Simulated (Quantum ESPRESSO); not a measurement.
# CaO: band edges, effective masses and transport, part 2 of 6

Aim: where do the bands of CaO have their extrema, how heavy are electrons and holes, and what Seebeck coefficient follows?

Quantum ESPRESSO 7.5; DFT PBEsol, scalar-relativistic, plane waves, GBRV ultrasoft pseudopotentials.

So far, gap on the ground-state mesh (eV): step 2 (a first look on a coarse mesh) 3.56.

## 3. Relaxing the structure

Band edges move by tens of meV for each per cent of volume, so cell and ions are relaxed before anything is read from the bands.

Contents of relax.in:

```
&CONTROL
  calculation   = 'vc-relax'
  prefix        = 'x'
  outdir        = './tmp'
  pseudo_dir    = './pseudo'
  tprnfor       = .true.
  tstress       = .true.
  forc_conv_thr = 2.0d-05
  etot_conv_thr = 1.0d-07
  nstep         = 40
/
&SYSTEM
  ibrav       = 0
  nat         = 2
  ntyp        = 2
  ecutwfc     = 45.0
  ecutrho     = 270.0
  occupations = 'fixed'
  nbnd        = 10
/
&ELECTRONS
  conv_thr         = 1.0d-11
  mixing_beta      = 0.7
  electron_maxstep = 100
/
&IONS
/
&CELL
  press_conv_thr = 0.1
/
ATOMIC_SPECIES
 Ca     40.0780  Ca.upf
 O      15.9990  O.upf
CELL_PARAMETERS angstrom
     0.000000000    2.405500000    2.405500000
     2.405500000    0.000000000    2.405500000
     2.405500000    2.405500000    0.000000000
ATOMIC_POSITIONS crystal
 Ca     0.000000000   0.000000000   0.000000000
 O      0.500000000   0.500000000   0.500000000
K_POINTS automatic
 8 8 8 0 0 0
```

Command:

```bash
> OMP_NUM_THREADS=1 mpirun -n 4 pw.x -nk 4 -in relax.in > relax.out
```

Output:

```text
[banner, memory and clock lines left out]
Program PWSCF v.7.5

     Message from routine setup:
     using ibrav=0 with symmetry is DISCOURAGED, use correct ibrav instead

     G-vector sticks info

     bravais-lattice index     =            0
     lattice parameter (alat)  =       6.4286  a.u.
     unit-cell volume          =     187.8636 (a.u.)^3
     number of atoms/cell      =            2
     number of atomic types    =            2
     number of electrons       =        16.00
     number of Kohn-Sham states=           10
     kinetic-energy cutoff     =      45.0000  Ry
     charge density cutoff     =     270.0000  Ry
     scf convergence threshold =      1.0E-11
     mixing beta               =       0.7000
     number of iterations used =            8  plain     mixing
     energy convergence thresh.=      1.0E-07
     force convergence thresh. =      2.0E-05
     press convergence thresh. =      1.0E-01
     Exchange-correlation= SLA  PW   PSX  PSC
                           (   1   4  10   8   0   0   0)
     nstep                     =           40

     celldm(1)=   6.428642  celldm(2)=   0.000000  celldm(3)=   0.000000
     celldm(4)=   0.000000  celldm(5)=   0.000000  celldm(6)=   0.000000

     crystal axes: (cart. coord. in units of alat)
               a(1) = (   0.000000   0.707107   0.707107 )
               a(2) = (   0.707107   0.000000   0.707107 )
               a(3) = (   0.707107   0.707107   0.000000 )

     reciprocal axes: (cart. coord. in units 2 pi/alat)
               b(1) = ( -0.707107  0.707107  0.707107 )
               b(2) = (  0.707107 -0.707107  0.707107 )
               b(3) = (  0.707107  0.707107 -0.707107 )

     PseudoPot. # 1 for Ca read from file:
     ./pseudo/Ca.upf
     Pseudo is Ultrasoft + core correction, Zval = 10.0
     Using radial grid of  845 points,  6 beta functions with:
                l(1) =   0
                l(2) =   0
                l(3) =   1
                l(4) =   1
                l(5) =   2
                l(6) =   2
     Q(r) pseudized with  8 coefficients,  rinner =    1.500   1.500   1.500
                                                       1.500   1.500

     PseudoPot. # 2 for O  read from file:
     ./pseudo/O.upf
     Pseudo is Ultrasoft + core correction, Zval =  6.0
     Using radial grid of  737 points,  5 beta functions with:
                l(1) =   0
                l(2) =   0
                l(3) =   1
                l(4) =   1
                l(5) =   2
     Q(r) pseudized with  8 coefficients,  rinner =    0.900   0.900   0.900
                                                       0.900   0.900

     atomic species   valence    mass     pseudopotential
     Ca               10.00    40.07800     Ca( 1.00)
     O                 6.00    15.99900     O ( 1.00)

     48 Sym. Ops., with inversion, found

   Cartesian axes

     site n.     atom                  positions (alat units)
         1        Ca     tau(   1) = (   0.0000000   0.0000000   0.0000000  )
         2        O      tau(   2) = (   0.7071068   0.7071068   0.7071068  )

     number of k points=    29
                       cart. coord. in units 2pi/alat
        k(    1) = (   0.0000000   0.0000000   0.0000000), wk =   0.0039062
        k(    2) = (   0.0883883   0.0883883  -0.0883883), wk =   0.0312500
        k(    3) = (   0.1767767   0.1767767  -0.1767767), wk =   0.0312500
        k(    4) = (   0.2651650   0.2651650  -0.2651650), wk =   0.0312500
        k(    5) = (  -0.3535534  -0.3535534   0.3535534), wk =   0.0156250
        k(    6) = (   0.1767767   0.0000000   0.0000000), wk =   0.0234375
        k(    7) = (   0.2651650   0.0883883  -0.0883883), wk =   0.0937500
        k(    8) = (   0.3535534   0.1767767  -0.1767767), wk =   0.0937500
        k(    9) = (  -0.2651650  -0.4419417   0.4419417), wk =   0.0937500
        k(   10) = (  -0.1767767  -0.3535534   0.3535534), wk =   0.0937500
        k(   11) = (  -0.0883883  -0.2651650   0.2651650), wk =   0.0937500
        k(   12) = (   0.0000000  -0.1767767   0.1767767), wk =   0.0468750
        k(   13) = (   0.3535534   0.0000000   0.0000000), wk =   0.0234375
        k(   14) = (   0.4419417   0.0883883  -0.0883883), wk =   0.0937500
        k(   15) = (  -0.1767767  -0.5303301   0.5303301), wk =   0.0937500
        k(   16) = (  -0.0883883  -0.4419417   0.4419417), wk =   0.0937500
[...]
Dense  grid:    14163 G-vectors     FFT dimensions: (  36,  36,  36)

     Smooth grid:     7727 G-vectors     FFT dimensions: (  27,  27,  27)

     Check: negative core charge=   -0.000003

     Initial potential from superposition of free atoms

     starting charge      15.9948, renormalised to      16.0000
     Starting wfcs are   14 randomized atomic wfcs

     per-process dynamical memory:    24.0 Mb

     Self-consistent Calculation

     iteration #  1     ecut=    45.00 Ry     beta= 0.70
     Davidson diagonalization with overlap
     ethr =  1.00E-02,  avg # of iterations =  2.1

     total energy              =    -107.14111553 Ry
     estimated scf accuracy    <       0.45335546 Ry

     iteration #  2     ecut=    45.00 Ry     beta= 0.70
     Davidson diagonalization with overlap
     ethr =  2.83E-03,  avg # of iterations =  3.9

     total energy              =    -107.11333426 Ry
     estimated scf accuracy    <       1.36291860 Ry

     iteration #  3     ecut=    45.00 Ry     beta= 0.70
     Davidson diagonalization with overlap
     ethr =  2.83E-03,  avg # of iterations =  3.0

     total energy              =    -107.37163866 Ry
     estimated scf accuracy    <       0.00735197 Ry

     iteration #  4     ecut=    45.00 Ry     beta= 0.70
     Davidson diagonalization with overlap
     ethr =  4.59E-05,  avg # of iterations =  2.8

     total energy              =    -107.37248828 Ry
     estimated scf accuracy    <       0.00239669 Ry

     iteration #  5     ecut=    45.00 Ry     beta= 0.70
     Davidson diagonalization with overlap
     ethr =  1.50E-05,  avg # of iterations =  2.0

     total energy              =    -107.37289097 Ry
     estimated scf accuracy    <       0.00001230 Ry

     iteration #  6     ecut=    45.00 Ry     beta= 0.70
     Davidson diagonalization with overlap
     ethr =  7.69E-08,  avg # of iterations =  4.6

     total energy              =    -107.37290230 Ry
     estimated scf accuracy    <       0.00000300 Ry

     iteration #  7     ecut=    45.00 Ry     beta= 0.70
     Davidson diagonalization with overlap
     ethr =  1.87E-08,  avg # of iterations =  2.0

     total energy              =    -107.37290264 Ry
[...]
l(1) =   0
                l(2) =   0
                l(3) =   1
                l(4) =   1
                l(5) =   2
     Q(r) pseudized with  8 coefficients,  rinner =    0.900   0.900   0.900
[...]
atomic species   valence    mass     pseudopotential
     Ca               10.00    40.07800     Ca( 1.00)
     O                 6.00    15.99900     O ( 1.00)

     48 Sym. Ops., with inversion, found

   Cartesian axes

     site n.     atom                  positions (alat units)
         1        Ca     tau(   1) = (  -0.0000000  -0.0000000   0.0000000  )
         2        O      tau(   2) = (   0.7006816   0.7006816   0.7006816  )

     number of k points=    29
                       cart. coord. in units 2pi/alat
[...]
k(   22) = (   0.3567954   0.1783977   0.0000000), wk =   0.0937500
        k(   23) = (  -0.2675966  -0.4459943   0.6243920), wk =   0.1875000
        k(   24) = (  -0.1783977  -0.3567954   0.5351932), wk =   0.0937500
        k(   25) = (  -0.1783977  -0.5351932   0.7135909), wk =   0.0937500
        k(   26) = (  -0.0891989  -0.4459943   0.6243920), wk =   0.1875000
        k(   27) = (   0.0000000  -0.3567954   0.5351932), wk =   0.0937500
        k(   28) = (  -0.7135909   0.1783977  -0.0000000), wk =   0.0468750
        k(   29) = (  -0.7135909   0.3567954  -0.0000000), wk =   0.0234375

     Dense  grid:    13731 G-vectors     FFT dimensions: (  36,  36,  36)

     Smooth grid:     7391 G-vectors     FFT dimensions: (  27,  27,  27)

     Check: negative core charge=   -0.000003

     Initial potential from superposition of free atoms

     starting charge      15.9948, renormalised to      16.0000
     Starting wfcs are   14 randomized atomic wfcs

     per-process dynamical memory:    32.5 Mb

     Self-consistent Calculation

[...]
c_bands:  1 eigenvalues not converged
[...]
total energy              =    -107.37339302 Ry
[...]
iteration #  8     ecut=    45.00 Ry     beta= 0.70
     Davidson diagonalization with overlap
     ethr =  1.61E-09,  avg # of iterations =  3.2

     total energy              =    -107.37339311 Ry
     estimated scf accuracy    <       0.00000028 Ry

     iteration #  9     ecut=    45.00 Ry     beta= 0.70
     Davidson diagonalization with overlap
     ethr =  1.61E-09,  avg # of iterations =  1.7

     total energy              =    -107.37339312 Ry
     estimated scf accuracy    <       0.00000005 Ry

     iteration # 10     ecut=    45.00 Ry     beta= 0.70
     Davidson diagonalization with overlap
     ethr =  3.36E-10,  avg # of iterations =  1.9

     total energy              =    -107.37339312 Ry
     estimated scf accuracy    <       0.00000002 Ry

     iteration # 11     ecut=    45.00 Ry     beta= 0.70
     Davidson diagonalization with overlap
     ethr =  1.22E-10,  avg # of iterations =  2.3

     total energy              =    -107.37339312 Ry
     estimated scf accuracy    <          2.7E-11 Ry

     iteration # 12     ecut=    45.00 Ry     beta= 0.70
     Davidson diagonalization with overlap
     ethr =  1.71E-13,  avg # of iterations =  4.6

     total energy              =    -107.37339312 Ry
     estimated scf accuracy    <          5.5E-11 Ry

     iteration # 13     ecut=    45.00 Ry     beta= 0.70
     Davidson diagonalization with overlap
     ethr =  1.71E-13,  avg # of iterations =  2.4

     total energy              =    -107.37339312 Ry
     estimated scf accuracy    <          1.0E-13 Ry

     iteration # 14     ecut=    45.00 Ry     beta= 0.70
     Davidson diagonalization with overlap
     ethr =  1.00E-13,  avg # of iterations =  1.0

     total energy              =    -107.37339312 Ry
     estimated scf accuracy    <          2.7E-12 Ry

     iteration # 15     ecut=    45.00 Ry     beta= 0.70
     Davidson diagonalization with overlap
     ethr =  1.00E-13,  avg # of iterations =  1.0

     End of self-consistent calculation

          k = 0.0000 0.0000 0.0000 (   941 PWs)   bands (ev):

[...]
k = 0.0892 0.0892-0.0892 (   926 PWs)   bands (ev):

[...]
k = 0.1784 0.1784-0.1784 (   932 PWs)   bands (ev):

[...]
k = 0.2676 0.2676-0.2676 (   932 PWs)   bands (ev):

[...]
k = 0.1784-0.0000 0.0000 (   929 PWs)   bands (ev):

[...]
k = 0.2676 0.0892-0.0892 (   936 PWs)   bands (ev):

[...]
k = 0.3568 0.1784-0.1784 (   931 PWs)   bands (ev):

[...]
k = 0.0000-0.1784 0.1784 (   923 PWs)   bands (ev):

[...]
k = 0.3568-0.0000 0.0000 (   950 PWs)   bands (ev):

[...]
k = 0.4460 0.0892-0.0892 (   930 PWs)   bands (ev):

[...]
k =-0.1784-0.5352 0.5352 (   932 PWs)   bands (ev):

[...]
k =-0.0892-0.4460 0.4460 (   935 PWs)   bands (ev):

[...]
k = 0.0000-0.3568 0.3568 (   931 PWs)   bands (ev):

[...]
k = 0.5352 0.0000-0.0000 (   930 PWs)   bands (ev):

[...]
k =-0.0892-0.6244 0.6244 (   938 PWs)   bands (ev):

[...]
k =-0.0000-0.5352 0.5352 (   937 PWs)   bands (ev):

[...]
k =-0.7136 0.0000-0.0000 (   934 PWs)   bands (ev):

[...]
k = 0.3568 0.1784 0.0000 (   934 PWs)   bands (ev):

   -29.3002 -10.9821 -10.3908 -10.2821  -6.7349   6.0171   7.0895   7.3715
    13.2655  15.1215

          k =-0.2676-0.4460 0.6244 (   928 PWs)   bands (ev):

   -29.2667 -11.1521 -10.4633 -10.3235  -6.5803   5.8326   6.7892   7.0339
    13.7923  15.4996

          k =-0.1784-0.3568 0.5352 (   938 PWs)   bands (ev):

   -29.2528 -11.2206 -10.4800 -10.3521  -6.5215   5.7789   6.7387   6.8050
    14.7170  14.7788

          k =-0.1784-0.5352 0.7136 (   932 PWs)   bands (ev):

   -29.2540 -10.9734 -10.4897 -10.4365  -6.8921   6.2335   7.0658   7.2520
    12.5791  15.8730

          k =-0.0892-0.4460 0.6244 (   931 PWs)   bands (ev):

   -29.2400 -10.9421 -10.6287 -10.4653  -6.8110   6.3687   6.7649   7.0023
    13.4134  15.3577

          k = 0.0000-0.3568 0.5352 (   930 PWs)   bands (ev):

   -29.2453 -11.0219 -10.6315 -10.4006  -6.6804   6.1012   6.8217   6.8649
    14.3905  14.6170

          k =-0.7136 0.1784-0.0000 (   930 PWs)   bands (ev):

   -29.2351 -10.8279 -10.5929 -10.5304  -7.0675   6.6350   7.0244   7.2295
    12.3267  16.3394

          k =-0.7136 0.3568-0.0000 (   932 PWs)   bands (ev):

   -29.2345 -10.7057 -10.6806 -10.6806  -6.8463   6.5645   6.8261   6.8261
    14.2490  14.2490

     highest occupied, lowest unoccupied level (ev):     7.9014   11.4514

!    total energy              =    -107.37339312 Ry
     estimated scf accuracy    <          4.8E-14 Ry

     The total energy is the sum of the following terms:
     one-electron contribution =     -24.93770886 Ry
     hartree contribution      =      20.46078748 Ry
     xc contribution           =     -19.16678709 Ry
     ewald contribution        =     -83.72968466 Ry

     convergence has been achieved in  15 iterations

     Forces acting on atoms (cartesian axes, Ry/au):

     atom    1 type  1   force =     0.00000000    0.00000000    0.00000000
     atom    2 type  2   force =    -0.00000000    0.00000000    0.00000000

     Total force =     0.000000     Total SCF correction =     0.000000

     Computing stress (Cartesian axis) and pressure

          total   stress  (Ry/bohr**3)                   (kbar)     P=        0.20
   0.00000135   0.00000000   0.00000000            0.20        0.00        0.00
   0.00000000   0.00000135   0.00000000            0.00        0.20        0.00
   0.00000000   0.00000000   0.00000135            0.00        0.00        0.20

     XML data file, charge density, pseudopotentials, collected wavefunctions
```

Wall time 11 s (4 MPI ranks of Arm Neoverse V2, shared host); peak memory 0.08 GiB; 42 s of CPU time.

Step by step:

```csv
step,energy less that of the first step (eV),largest force (eV/Å),volume (Å³)
1,0.0000,0.0000,27.84
2,-0.0057,0.0000,27.42
3,-0.0071,0.0000,27.07
4,-0.0071,0.0000,27.09
5,-0.0071,0.0000,27.09
6,-0.0067,0.0000,27.09
```

```csv
"conventional cell, symmetrised",before,after,change
a (Å),4.811,4.767,-0.9 %
b (Å),4.811,4.767,-0.9 %
c (Å),4.811,4.767,-0.9 %
volume (Å³/atom),13.92,13.54,-2.7 %
```

The relaxed structure:

```
Ca O
1.0
     0.00000    2.38364    2.38364
     2.38364    0.00000    2.38364
     2.38364    2.38364    0.00000
Ca O
1 1
Cartesian
  0.0000 0.0000 0.0000
  2.3836 2.3836 2.3836
```

Numbers from this step:

- free energy: -1460.8894 eV
- energy per atom: -730.4447 eV
- volume per atom: 13.54 Å³
- pressure: 0.02 GPa
- gap on the ground-state mesh: 3.55 eV

The cell shrank by 2.7 % in volume.

(Part 2 of 6 ends here.)

[Launcher and loader lines and one remark on files are left out of these logs.]

[Logs are printed without paths, hosts, clocks, repeated set-up lines and the standing remarks that a program may print on its own settings, such as how far it seeks lower states.]

[Hosts, paths, dates, database ids (printed as entryN), source tags and the programs' standing remarks are cut or masked in the printed files.]
